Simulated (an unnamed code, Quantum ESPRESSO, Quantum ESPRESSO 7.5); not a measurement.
**Charging W(110), 4 layers, one monolayer of Cl on longbridge sites**

Aim: potential against charge for W(110), 4 layers, one monolayer of Cl on longbridge sites facing a metal electrode, and the capacitance that follows.

Main program and level: Quantum ESPRESSO 7.5; plane-wave DFT, PBE, GBRV ultrasoft pseudopotentials (geometry by the unnamed code with PAW datasets; geometry under PBE).

## (1) Starting point

The cell holds 5 atoms: 4 W and 1 Cl. Its edges and angles: a = 2.737 Å, b = 2.737 Å, c = 24.703 Å, α = 90.0°, β = 90.0°, γ = 70.5°. It derives from W. Vacuum lies along c.

This run has no spin polarisation although its electron count is odd. A spin-polarised state was not tried and may lie lower.

## (2) Geometry from the unnamed code

The geometry comes first, from a plane-wave PAW code, so that the later runs on this slab share one structure.

Contents of input.yaml:

```yaml
crystal:
  lattice:
    - [2.2344574285, -1.58, 0.0]
    - [2.2344574285, 1.58, 0.0]
    - [0.0, 0.0, 24.7033722856]
  atoms:
    - { symbol: W, position: [0.0, 0.0, 0.3157463649] }
    - { symbol: W, position: [0.5, 0.5, 0.4061978791] }
    - { symbol: W, position: [0.0, 0.0, 0.4966493933] }
    - { symbol: W, position: [0.5, 0.5, 0.5871009074] }
    - { symbol: Cl, position: [0.0, 0.0, 0.6727165094] }
kpoints:
  mp_grid: { grid: [10, 10, 1] }
hamiltonian:
  xc: pbe
scf:
  occupations: { method: fermi_dirac, width: 0.1 }
  convergence: { dr2_threshold: 1.0e-08 }
efield:
  axis: 3
  dipole_correction: true
  ramp_position: 0.97
  ramp_width: 0.04
relax:
  f_tol: 0.01
  constraints: [{ sites: [0, 1] }]
output:
  write_potential: true
  write_density: true
  volumetric_format: npy
```

The run is started by

```
$ dft run input.yaml --threads 2 --pin off --max-ram 4096MiB --backend cpu --events-out ev --progress --plain --runs-dir out
```

Numbers of over 12 decimals in the logs are rounded to 6 here.

The program printed:

```text
Engine: dft, x86_64-unknown-linux-gnu
Pseudopotentials: kind: paw
Pseudopotential: W, paw, valence charge 14, recommended cutoff 420 eV (normal), W.paw
Pseudopotential: Cl, paw, valence charge 7, recommended cutoff 420 eV (normal), Cl.paw
Functional definition: PBE
  parameter kappa = 0.804
  parameter beta = 0.066725
  exchange = pbe_x(kappa = kappa, mu = beta*pi^2/3)
  correlation = pbe_c(beta = beta)
Crystal: 5 atoms, lattice volume = 174.428 Å³
Basis set: ecut = 420 eV, 3461 PW (Γ), exchange–correlation on 40×40×360 points (8 copies of the dense FFT grid, shifted against one another)
Bands: 38, of which v1, the nominal top of the filled ones, is band 32 counted from 1 (31 counted from 0)
Symmetry: 4 space group operations
Space group: Cmm2 (ITA 35), of the structure as read, at distance tolerance 5.6e-5 Å
k-points: 31 of 100
Non-local potential: W, projectors of the file, l = 0: 3, l = 1: 2, l = 2: 2, l = 3: 1
Non-local potential: Cl, projectors of the file, l = 0: 2, l = 1: 2, l = 2: 2
PAW form: soft (Blöchl's): semilocal exchange-correlation on the pseudo side does not see the compensation charge
PAW one-centre angular grid: W, 590 points (default); XC on 64 Gauss nodes
PAW one-centre angular grid: Cl, 110 points (default); XC on 64 Gauss nodes
Initial density: superposition of atomic densities (neutral atoms: chi_scale 0, normalization atom), corrected by the library's trained network
Initial wavefunctions: pseudopotential atomic-orbital guess
Functional: x = pbe(κ = 0.804, μ = 0.219515), c = pbe(β = 0.066725)
SCF iter   1: F=—  HF=-42616.532614 eV  |F-HF|=—  |Δ(HF+E_count)|=         —  Δρ=6.55e-3  dr2=6.80e-1  ethr=1.77e-3  p=-0.016 e·Å  D=-1.66e-2 V/Å  ΔV_dip=0.41 eV  dr2_dipole=8.07e-3  V_vac-E_F(+/−)=5.42/5.01 eV  ⟨swp⟩=8.9  Hψ=12860  notcnv=0  defer=7
efield: sawtooth ramp at fractional position 0.9700 (set: `efield.ramp_position`, or a place that a band, a saddle search or an elastic batch's reference lends), width 0.0400; the density the first Hamiltonian is built on has a dipole p = -0.016 e·Å; the dipole correction subtracts the counter field D = -1.66e-2 V/Å, which shifts the + side's vacuum level by +0.41 eV against the − side's; the planar-averaged density in the ramp window peaks in size at 3.5e-5 e/Å³
automatic band count: the SCF goes on with 44 bands, as 38 were too few: the levels above may hold too much charge
preconditioner: auto → LDOS  [metal: Δε(μ)=0.019 eV  Ē_g=7.186 eV  σ=0.100 eV  W_gap=0.05  n_scr=18 (ndim 8)  ℏωp=15.7 eV  f_vac=0.500  D(μ)=3.69/eV (n_scr^D=14)  β→1.0]
SCF iter   2: F=—  HF=-42616.500944 eV  |F-HF|=—  |Δ(HF+E_count)|=   3.17e-2  Δρ=2.45e-3  dr2=4.32e-2  ethr=1.08e-3  p=0.004 e·Å  D=4.21e-3 V/Å  ΔV_dip=-0.10 eV  dr2_dipole=5.09e-3  V_vac-E_F(+/−)=4.83/4.93 eV  ⟨swp⟩=2.1  Hψ=1867  notcnv=0  defer=32
SCF iter   3: F=—  HF=-42616.496992 eV  |F-HF|=—  |Δ(HF+E_count)|=   3.95e-3  Δρ=8.93e-4  dr2=5.71e-3  ethr=6.86e-5  p=-0.003 e·Å  D=-3.37e-3 V/Å  ΔV_dip=0.08 eV  dr2_dipole=5.42e-5  V_vac-E_F(+/−)=5.00/4.92 eV  ⟨swp⟩=2.4  Hψ=1994  notcnv=0  defer=32
SCF iter   4: F=—  HF=-42616.496197 eV  |F-HF|=—  |Δ(HF+E_count)|=   7.95e-4  Δρ=2.35e-4  dr2=4.65e-4  ethr=9.06e-6  p=-0.001 e·Å  D=-9.84e-4 V/Å  ΔV_dip=0.02 eV  dr2_dipole=1.32e-4  V_vac-E_F(+/−)=4.94/4.92 eV  ⟨swp⟩=2.6  Hψ=1940  notcnv=0  defer=32
SCF iter   5: F=—  HF=-42616.496202 eV  |F-HF|=—  |Δ(HF+E_count)|=   4.92e-6  Δρ=6.08e-5  dr2=1.30e-5  ethr=7.39e-7  p=-0.001 e·Å  D=-1.05e-3 V/Å  ΔV_dip=0.03 eV  dr2_dipole=2.90e-6  V_vac-E_F(+/−)=4.94/4.91 eV  ⟨swp⟩=2.2  Hψ=1806  notcnv=0  defer=32
SCF iter   6: F=—  HF=-42616.496186 eV  |F-HF|=—  |Δ(HF+E_count)|=   1.61e-5  Δρ=2.22e-5  dr2=8.17e-7  ethr=2.07e-8  p=-0.001 e·Å  D=-1.04e-3 V/Å  ΔV_dip=0.03 eV  dr2_dipole=2.35e-7  V_vac-E_F(+/−)=4.94/4.91 eV  ⟨swp⟩=2.4  Hψ=2070  notcnv=0  defer=32
SCF iter   7: F=—  HF=-42616.496259 eV  |F-HF|=—  |Δ(HF+E_count)|=   7.34e-5  Δρ=6.76e-6  dr2=9.25e-8  ethr=1.30e-9  p=-0.001 e·Å  D=-1.05e-3 V/Å  ΔV_dip=0.03 eV  dr2_dipole=1.05e-8  V_vac-E_F(+/−)=4.94/4.91 eV  ⟨swp⟩=2.4  Hψ=2109  notcnv=0  defer=27
SCF iter   8: F=-42616.496259 eV  HF=-42616.496259 eV  |F-HF|=2.47e-8  |Δ(HF+E_count)|=   1.27e-7  Δρ=2.05e-6  dr2=5.41e-9  ethr=1.59e-11  p=-0.001 e·Å  D=-1.06e-3 V/Å  ΔV_dip=0.03 eV  dr2_dipole=1.01e-10  V_vac-E_F(+/−)=4.94/4.91 eV  ⟨swp⟩=9.6  Hψ=10404  notcnv=0
SCF 1 converged in 8 iterations: F = -42616.496259 eV  dr2 = 5.41e-9
  greatest PAW one-centre occupation: 1.000 electrons in one spin orbital (limit 2), on the W atom at site 0 (counted from 0), in its partial waves of l = 0
relax step   1: F+E_penalty+E_count = -42616.49625941 eV  Δ(F+E_penalty+E_count) = +0.000e0 eV  max|allowed force component| = 8.249e-1 eV/Å  Δτ_max = 0.0000 Å  (8 SCF iters, accepted)
Bands: 44, of which v1, the nominal top of the filled ones, is band 32 counted from 1 (31 counted from 0)
Initial density: handed on by an earlier stage of this run
Initial wavefunctions: those handed on with the density
iter 1 solved again at ethr=1.10e-3 eV; its pass at ethr=3.10e-3 eV (dr2=6.96e-1 eV) is discarded
SCF iter   1: F=—  HF=-42616.574333 eV  |F-HF|=—  |Δ(HF+E_count)|=         —  Δρ=9.45e-3  dr2=6.75e-1  ethr=1.10e-3  p=-0.001 e·Å  D=-1.06e-3 V/Å  ΔV_dip=0.03 eV  dr2_dipole=3.55e-1  V_vac-E_F(+/−)=4.87/4.84 eV  ⟨swp⟩=1.5  Hψ=5298  notcnv=0  defer=27
efield: sawtooth ramp at fractional position 0.9700 (set: `efield.ramp_position`, or a place that a band, a saddle search or an elastic batch's reference lends), width 0.0400; the density the first Hamiltonian is built on has a dipole p = -0.001 e·Å; the dipole correction subtracts the counter field D = -1.06e-3 V/Å, which shifts the + side's vacuum level by +0.03 eV against the − side's; the planar-averaged density in the ramp window peaks in size at 8.5e-7 e/Å³
preconditioner: auto → LDOS  [metal: Δε(μ)=0.004 eV  Ē_g=7.315 eV  σ=0.100 eV  W_gap=0.01  n_scr=18 (ndim 8)  ℏωp=15.7 eV  f_vac=0.506  D(μ)=3.38/eV (n_scr^D=14)  β→1.0]
SCF iter   2: F=—  HF=-42616.530506 eV  |F-HF|=—  |Δ(HF+E_count)|=   4.38e-2  Δρ=4.24e-3  dr2=7.15e-2  ethr=1.07e-3  p=0.024 e·Å  D=2.49e-2 V/Å  ΔV_dip=-0.62 eV  dr2_dipole=6.03e-4  V_vac-E_F(+/−)=4.27/4.89 eV  ⟨swp⟩=2.8  Hψ=2479  notcnv=0  defer=27
SCF iter   3: F=—  HF=-42616.518812 eV  |F-HF|=—  |Δ(HF+E_count)|=   1.17e-2  Δρ=2.59e-3  dr2=3.03e-2  ethr=1.14e-4  p=0.018 e·Å  D=1.82e-2 V/Å  ΔV_dip=-0.45 eV  dr2_dipole=2.16e-4  V_vac-E_F(+/−)=4.46/4.91 eV  ⟨swp⟩=3.1  Hψ=2902  notcnv=0  defer=31
[...]
preconditioner: auto → LDOS  [metal: Δε(μ)=0.034 eV  Ē_g=7.364 eV  σ=0.100 eV  W_gap=0.08  n_scr=18 (ndim 8)  ℏωp=15.7 eV  f_vac=0.506  D(μ)=3.36/eV (n_scr^D=14)  β→1.0]
SCF iter   2: F=—  HF=-42616.561029 eV  |F-HF|=—  |Δ(HF+E_count)|=   1.48e-2  Δρ=2.14e-3  dr2=3.23e-2  ethr=3.07e-4  p=0.015 e·Å  D=1.60e-2 V/Å  ΔV_dip=-0.39 eV  dr2_dipole=1.04e-3  V_vac-E_F(+/−)=4.53/4.93 eV  ⟨swp⟩=2.3  Hψ=2083  notcnv=0  defer=31
SCF iter   3: F=—  HF=-42616.558197 eV  |F-HF|=—  |Δ(HF+E_count)|=   2.83e-3  Δρ=1.19e-3  dr2=9.98e-3  ethr=5.13e-5  p=0.016 e·Å  D=1.64e-2 V/Å  ΔV_dip=-0.40 eV  dr2_dipole=6.76e-6  V_vac-E_F(+/−)=4.50/4.91 eV  ⟨swp⟩=2.9  Hψ=2604  notcnv=0  defer=31
SCF iter   4: F=—  HF=-42616.556490 eV  |F-HF|=—  |Δ(HF+E_count)|=   1.71e-3  Δρ=3.28e-4  dr2=6.40e-4  ethr=1.58e-5  p=0.015 e·Å  D=1.57e-2 V/Å  ΔV_dip=-0.39 eV  dr2_dipole=1.66e-6  V_vac-E_F(+/−)=4.53/4.92 eV  ⟨swp⟩=2.1  Hψ=1883  notcnv=0  defer=31
SCF iter   5: F=—  HF=-42616.556447 eV  |F-HF|=—  |Δ(HF+E_count)|=   4.35e-5  Δρ=7.39e-5  dr2=3.90e-5  ethr=1.02e-6  p=0.015 e·Å  D=1.52e-2 V/Å  ΔV_dip=-0.38 eV  dr2_dipole=1.88e-6  V_vac-E_F(+/−)=4.54/4.92 eV  ⟨swp⟩=2.0  Hψ=1929  notcnv=0  defer=31
SCF iter   6: F=—  HF=-42616.556432 eV  |F-HF|=—  |Δ(HF+E_count)|=   1.46e-5  Δρ=2.51e-5  dr2=2.85e-6  ethr=6.20e-8  p=0.015 e·Å  D=1.53e-2 V/Å  ΔV_dip=-0.38 eV  dr2_dipole=3.67e-7  V_vac-E_F(+/−)=4.54/4.92 eV  ⟨swp⟩=2.3  Hψ=2053  notcnv=0  defer=31
SCF iter   7: F=—  HF=-42616.556504 eV  |F-HF|=—  |Δ(HF+E_count)|=   7.14e-5  Δρ=7.42e-6  dr2=1.92e-7  ethr=4.52e-9  p=0.015 e·Å  D=1.52e-2 V/Å  ΔV_dip=-0.38 eV  dr2_dipole=4.66e-8  V_vac-E_F(+/−)=4.54/4.92 eV  ⟨swp⟩=2.8  Hψ=2107  notcnv=0  defer=31
SCF iter   8: F=-42616.556504 eV  HF=-42616.556504 eV  |F-HF|=2.18e-8  |Δ(HF+E_count)|=   4.82e-8  Δρ=1.86e-6  dr2=6.80e-9  ethr=1.59e-11  p=0.015 e·Å  D=1.52e-2 V/Å  ΔV_dip=-0.38 eV  dr2_dipole=1.23e-9  V_vac-E_F(+/−)=4.54/4.92 eV  ⟨swp⟩=10.0  Hψ=10803  notcnv=0
SCF 3 converged in 8 iterations: F = -42616.556504 eV  dr2 = 6.80e-9
relax step   3: F+E_penalty+E_count = -42616.55650380 eV  Δ(F+E_penalty+E_count) = -4.424e-2 eV  max|allowed force component| = 1.126e-1 eV/Å  Δτ_max = 0.0882 Å  (8 SCF iters, accepted)
SCF iter   1: F=—  HF=-42616.558363 eV  |F-HF|=—  |Δ(HF+E_count)|=         —  Δρ=1.48e-3  dr2=1.74e-2  ethr=2.18e-4  p=0.015 e·Å  D=1.52e-2 V/Å  ΔV_dip=-0.38 eV  dr2_dipole=4.92e-3  V_vac-E_F(+/−)=4.54/4.92 eV  ⟨swp⟩=2.7  Hψ=2683  notcnv=0  defer=34
efield: sawtooth ramp at fractional position 0.9700 (set: `efield.ramp_position`, or a place that a band, a saddle search or an elastic batch's reference lends), width 0.0400; the density the first Hamiltonian is built on has a dipole p = 0.015 e·Å; the dipole correction subtracts the counter field D = 1.52e-2 V/Å, which shifts the + side's vacuum level by -0.38 eV against the − side's; the planar-averaged density in the ramp window peaks in size at 3.4e-7 e/Å³
preconditioner: auto → LDOS  [metal: Δε(μ)=0.001 eV  Ē_g=7.328 eV  σ=0.100 eV  W_gap=0.00  n_scr=18 (ndim 8)  ℏωp=15.7 eV  f_vac=0.505  D(μ)=3.29/eV (n_scr^D=14)  β→1.0]
SCF iter   2: F=—  HF=-42616.557800 eV  |F-HF|=—  |Δ(HF+E_count)|=   5.63e-4  Δρ=4.35e-4  dr2=1.51e-3  ethr=2.76e-5  p=0.013 e·Å  D=1.39e-2 V/Å  ΔV_dip=-0.34 eV  dr2_dipole=1.92e-5  V_vac-E_F(+/−)=4.57/4.91 eV  ⟨swp⟩=1.8  Hψ=1772  notcnv=0  defer=33
SCF iter   3: F=—  HF=-42616.557642 eV  |F-HF|=—  |Δ(HF+E_count)|=   1.59e-4  Δρ=2.57e-4  dr2=3.60e-4  ethr=2.40e-6  p=0.015 e·Å  D=1.51e-2 V/Å  ΔV_dip=-0.37 eV  dr2_dipole=4.74e-6  V_vac-E_F(+/−)=4.54/4.92 eV  ⟨swp⟩=3.2  Hψ=2445  notcnv=0  defer=33
SCF iter   4: F=—  HF=-42616.557575 eV  |F-HF|=—  |Δ(HF+E_count)|=   6.61e-5  Δρ=3.98e-5  dr2=7.82e-6  ethr=5.72e-7  p=0.014 e·Å  D=1.47e-2 V/Å  ΔV_dip=-0.36 eV  dr2_dipole=2.21e-8  V_vac-E_F(+/−)=4.55/4.91 eV  ⟨swp⟩=2.3  Hψ=1939  notcnv=0  defer=33
SCF iter   5: F=—  HF=-42616.557629 eV  |F-HF|=—  |Δ(HF+E_count)|=   5.37e-5  Δρ=9.63e-6  dr2=2.67e-7  ethr=1.24e-8  p=0.014 e·Å  D=1.47e-2 V/Å  ΔV_dip=-0.36 eV  dr2_dipole=2.58e-8  V_vac-E_F(+/−)=4.55/4.91 eV  ⟨swp⟩=2.5  Hψ=2192  notcnv=0  defer=33
SCF iter   6: F=—  HF=-42616.557629 eV  |F-HF|=—  |Δ(HF+E_count)|=   2.15e-7  Δρ=3.04e-6  dr2=1.69e-8  ethr=4.24e-10  p=0.014 e·Å  D=1.47e-2 V/Å  ΔV_dip=-0.36 eV  dr2_dipole=2.30e-9  V_vac-E_F(+/−)=4.55/4.91 eV  ⟨swp⟩=2.4  Hψ=2213  notcnv=0  defer=33
SCF iter   7: F=-42616.557629 eV  HF=-42616.557629 eV  |F-HF|=5.14e-9  |Δ(HF+E_count)|=   5.59e-8  Δρ=8.99e-7  dr2=2.43e-9  ethr=1.59e-11  p=0.014 e·Å  D=1.47e-2 V/Å  ΔV_dip=-0.36 eV  dr2_dipole=1.73e-10  V_vac-E_F(+/−)=4.55/4.91 eV  ⟨swp⟩=11.0  Hψ=9395  notcnv=0
SCF 4 converged in 7 iterations: F = -42616.557629 eV  dr2 = 2.43e-9
relax step   4: F+E_penalty+E_count = -42616.55762945 eV  Δ(F+E_penalty+E_count) = -1.126e-3 eV  max|allowed force component| = 2.734e-3 eV/Å  Δτ_max = 0.0204 Å  (7 SCF iters, accepted)
NSCF: frozen V_eff on 31 k-points
the band table was solved once a step of the walk had ended and its energy, with any forces and stress, was formed, with the checks that follow a solve (7610 applications of the Hamiltonian). They found nothing against the state; the energy, forces and stress were not computed again (output.eigenvalues in the input reference)
SCF converged after 7 iterations
Free energy (F): -42616.557629 eV
Harris-Foulkes:  -42616.557629 eV  (|F-HF|=5.14e-9)
Internal energy: -42616.447861 eV  (E = F + TS)
E sigma→0 (E₀):  -42616.502745 eV
Entropy (-TS):   -0.109768 eV (-21.954 meV/atom)
Fermi energy:    6.558633 eV
Dipole field:    D = 0.014644 V/Å  (p = 0.014116 e·Å, saw-weighted, corrected)
Work function:   Φ+ = 4.5521 eV   Φ− = 4.9138 eV
Levels:          The Fermi level and band energies are counted from a zero that moves with the ramp; work functions are not
--- Per-component energies (eV) ---
  E_band       = -1236.432362
  E_kinetic    = 1961.756871
  E_local      = -74987.126456  (includes V_loc(G=0)·N_el)
  E_nonlocal   = 33.079287
  E_hartree    = 36663.923942
  E_xc         = -1173.610663
  E_vxc        = -1075.628911  (∫ρ·V_xc dr)
  E_paw        = -34909.259873  (= ΣΔE_a)
  E_vpaw       = -496.680321  (= ΣTr[D̂ρ^β])
  E_aug_tail   = -0.000144  (compensation charges beyond the density's cutoff)
  E_efield     = 0.000103  (sawtooth field / dipole correction)
  E_vefield    = 0.313704  (∫n·V_field dr)
  E_ewald      = 29794.789071
  E_smearing   = -0.109768  (= −TS)
  E_closure    = -0.000000  (closes the sum)
  Σ components = -42616.557629   (vs F -42616.557629, Δ=0.00e0)
--- Forces (eV/Å), atoms counted from 1 ---
  atom   1  W      0.00000000     0.00000000     0.39447042
  atom   2  W      0.00000000    -0.00000000    -0.39663689
  atom   3  W      0.00000000     0.00000000     0.00273434
  atom   4  W      0.00000000    -0.00000000    -0.00059033
  atom   5  Cl     0.00000000     0.00000000     0.00004274
  max |Σ_I F_I| component: 2.03e-5 eV/Å
--- Band table (eV; the first three rows and the last of 31) ---
  k-point 0: bands = [... 28 lower, 5.0653, 5.2718, 6.0429, 6.1924, 6.6996, 7.5643, 7.7788, 8.3267, ... 8 higher]
  k-point 1: bands = [... 28 lower, 4.9920, 5.4906, 5.8269, 6.0834, 6.4290, 7.6388, 7.7443, 8.0231, ... 8 higher]
  k-point 2: bands = [... 28 lower, 4.7558, 5.3367, 5.6557, 6.1845, 6.7858, 7.6321, 7.8964, 8.0580, ... 8 higher]
  k-point 30: bands = [... 28 lower, 5.3356, 6.5592, 7.2125, 7.6580, 7.7930, 7.9333, 8.5340, 10.1542, ... 8 higher]
--- Relaxed structure (4 steps of the walk, 4 accepted, 0 SCFs on fresh bases) ---
  F+E_penalty+E_count = -42616.55762945 eV   max|allowed force component| = 2.734e-3 eV/Å
  atoms:
    - { symbol: W, position: [0.0, 0.0, 0.3157463649] }
    - { symbol: W, position: [0.5, 0.5, 0.4061978791] }
    - { symbol: W, position: [-4.954520867064812e-19, 4.954520867064812e-19, 0.497791] }
    - { symbol: W, position: [0.5, 0.5, 0.588714] }
    - { symbol: Cl, position: [1.4821763056700028e-18, -1.4821763056700028e-18, 0.669301] }
```

Run time: 53 s. Hardware: 2 threads of Intel Xeon Platinum 8259CL at 2.50GHz (Skylake/Cascade Lake), shared host; peak memory 0.6 GiB; 1.7 min of CPU time.

The steps of the relaxation:

```
step  energy less that of the first step (eV)  largest force component (eV/Å)
   1                                   0.0000                          0.8249
   2                                  -0.0160                          0.7693
   3                                  -0.0602                          0.1126
   4                                  -0.0614                          0.0027
```

The atoms that moved most (Å):

```
atom     dx     dy      dz  length
 Cl5  0.000  0.000  -0.084   0.084
  W4  0.000  0.000   0.040   0.040
  W3  0.000  0.000   0.028   0.028
```

Final coordinates:

```cif
data_structure
_symmetry_space_group_name_H-M 'P 1'
_symmetry_Int_Tables_number 1
_cell_length_a 2.7366
_cell_length_b 2.7366
_cell_length_c 24.7034
_cell_angle_alpha 90.000
_cell_angle_beta 90.000
_cell_angle_gamma 70.529
_cell_volume 174.43
loop_
_atom_site_label
_atom_site_type_symbol
_atom_site_fract_x
_atom_site_fract_y
_atom_site_fract_z
_atom_site_occupancy
W1 W 0.00000 0.00000 0.31575 1
W2 W 0.50000 0.50000 0.40620 1
W3 W 0.00000 0.00000 0.49779 1
W4 W 0.50000 0.50000 0.58871 1
Cl5 Cl 0.00000 0.00000 0.66930 1
```

The relaxation lowers the energy by 12 meV an atom. Held were the atoms numbered 1 and 2; the forces quoted are those on the free ones.

Numbers from this step:

| Item | Value |
| --- | --- |
| free energy | -42616.5576 eV |
| energy at zero smearing | -42616.5027 eV |
| smearing term TS | 0.1098 eV |
| Fermi energy | 6.559 eV |
| symmetry operations | 4 |
| work function of the upper face | 4.552 eV |
| work function of the lower face | 4.914 eV |
| dipole along the normal | 0.01412 e·Å |

(Continued in part 2 of 6.)

[Logs are printed without paths, hosts, clocks, repeated set-up lines and the standing remarks that a program may print on its own settings, such as how far it seeks lower states.]

[Hosts, paths, dates, database ids (printed as entryN), source tags and the programs' standing remarks are cut or masked in the printed files.]

[Maps of the electrostatic potential energy from the unnamed code leave out the sawtooth potential of an applied field or a dipole correction, so their vacuum need not be flat; planar profiles and work functions include it.]
